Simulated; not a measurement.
Lattice dynamics of ScAs (model cell, started as CsCl type). The structure is cubic, space group Pm-3m (No. 221). The conventional cell has a = 3.390 Å, b = 3.390 Å, c = 3.390 Å, α = 90.00°, β = 90.00°, γ = 90.00°. Sc has 8 As at 2.94 Å nearest. As has 8 Sc at 2.94 Å nearest. Farther neighbours are not listed. The calculation used DFT PBE, scalar-relativistic, plane waves, PAW; PAW set soft_1, with cutoff 420 eV, 12×12×12 k-mesh, 4×4×4 q-mesh, Methfessel-Paxton occupations, smearing width 0.2 eV, PAW set soft 1 in one of its runs. The space group after relaxation (within 0.01 Å) is Pm-3m, the volume per atom is 19.5 Å³ and the electronic character is no gap on this mesh. The highest optical mode at the zone centre (no LO-TO term) is 117 cm⁻¹ and the lowest optical zone-centre mode is 117 cm⁻¹. The lowest mode on the q mesh (acoustic modes at Γ apart) is -139 cm⁻¹ and the highest frequency on the path or at a solved wavevector is 202 cm⁻¹. For “imaginary modes on the 4×4×4 q mesh” the answer is yes. It took 4 runs, 3.8 min in all on 4 threads of Arm Neoverse V2, shared host (the runs of this entry). Modes are clearly imaginary (beyond 10i cm⁻¹) at 5 of the 10 irreducible wavevectors, most at q = (0, 0, -0.5) (139.4i cm⁻¹), so this structure is not a minimum of the energy. The optical modes at Γ form one degenerate level at 117 cm⁻¹. The structure was built from a prototype and need not be the compound's stable phase. The program's warnings: vibrations at or below zero. With no gap, or one that is small against the smearing, the frequencies hang on the k mesh and the smearing, most of all near Kohn anomalies. The starting cell was built on a prototype and not taken from a measurement, so the phase need not exist. These are harmonic frequencies at zero temperature: anharmonic shifts, linewidths and thermal expansion are left out.

```xyz
2
Lattice="3.3902 0.0000 0.0000 0.0000 3.3902 0.0000 0.0000 0.0000 3.3902" Properties=species:S:1:pos:R:3 pbc="T T T"
Sc    0.0000    0.0000    0.0000
As    1.6951    1.6951    1.6951
```

[Logs are printed without paths, hosts, clocks, repeated set-up lines and the standing remarks that a program may print on its own settings, such as how far it seeks lower states.]

[Hosts, paths, dates, database ids (printed as entryN), source tags and the programs' standing remarks are cut or masked in the printed files.]
